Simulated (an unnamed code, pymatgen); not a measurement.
## What cell gives these lines?

A single-phase powder gives the lines below with X-rays of λ = 0.3542 Å. Its formula is CdMo3. Its calculated density is 10.22 g/cm³.

Calculated pattern (pymatgen): kinematic powder X-ray diffraction, neutral independent atoms without anomalous dispersion, Lorentz-polarisation factor of an unpolarised beam without monochromator, isotropic B of 0.79 Å² (Cd) and 1.02 Å² (Mo). Listed are all lines between 2° and 20°.

```csv
2θ (°),d (Å),I
5.667,3.5823,1.3
8.018,2.5331,41.0
8.967,2.2656,100.0
9.824,2.0682,91.4
11.349,1.7911,0.2
12.694,1.6020,0.3
13.911,1.4625,6.7
14.482,1.4051,21.5
15.032,1.3540,45.4
16.076,1.2665,16.3
17.058,1.1941,0.2
17.989,1.1328,11.7
18.437,1.1055,17.5
18.874,1.0801,9.7
19.722,1.0341,0.1
```

**Task.** Index the lines, give the cell and say what the absences tell of the space group.

Take 1/d² = (2 sin θ/λ)² for each line. The values are whole multiples N of one number, 0.038963 Å⁻², so the metric is cubic with N = h² + k² + l².

| 2θ (°) | 1/d² (Å⁻²) | N | hkl | a = d√N (Å) |
| --- | --- | --- | --- | --- |
| 5.667 | 0.07791 | 2 | 110 | 5.0665 |
| 8.018 | 0.15584 | 4 | 200 | 5.0663 |
| 8.967 | 0.19483 | 5 | 210 | 5.0659 |
| 9.824 | 0.23376 | 6 | 211 | 5.0663 |
| 11.349 | 0.31171 | 8 | 220 | 5.0660 |
| 12.694 | 0.38965 | 10 | 310 | 5.0660 |
| 13.911 | 0.46756 | 12 | 222 | 5.0661 |
| 14.482 | 0.50653 | 13 | 320 | 5.0661 |
| 15.032 | 0.54550 | 14 | 321 | 5.0660 |
| 16.076 | 0.62339 | 16 | 400 | 5.0662 |
| 17.058 | 0.70130 | 18 | 411, 330 | 5.0662 |
| 17.989 | 0.77929 | 20 | 420 | 5.0660 |
| 18.437 | 0.81825 | 21 | 421 | 5.0660 |
| 18.874 | 0.85715 | 22 | 332 | 5.0662 |
| 19.722 | 0.93512 | 24 | 422 | 5.0661 |

Cell: a = 5.066 Å; volume 130.0 Å³.

In the true structure no condition holds for general hkl: the lattice is primitive. Further conditions: hhl: l=2n (conditions on zones mark glide planes, those on rows screw axes). Absences alone leave P-43n and Pm-3n; intensities must choose among them.

Z = ρV/(1.6605 M) = 10.22 × 130.0/(1.6605 × 400.23) = 2.00, so Z = 2.

Structure used (CdMo3, Pm-3n (no. 223)):

```csv
site,atom,x,y,z
2a,Cd,1/2,1/2,1/2
6c,Mo,0,1/2,1/4
```

A made-up structure: cell and coordinates come from a r2SCAN relaxation of a made-up starting structure.

Run times and hardware (CdMo3), all on 4 threads of Arm Neoverse V1, shared host:

| program | run | level | atoms | k-mesh | cutoff | wall time |
| --- | --- | --- | --- | --- | --- | --- |
| pymatgen | X-ray powder pattern | – | – | – | – | 1.4 s |
| unnamed code | cell relaxation | r2SCAN | 8 | 5×5×5 | 500 eV | 21 s |

[Logs are printed without paths, hosts, clocks, repeated set-up lines and the standing remarks that a program may print on its own settings, such as how far it seeks lower states.]

[A formula made up here can match a known compound.]
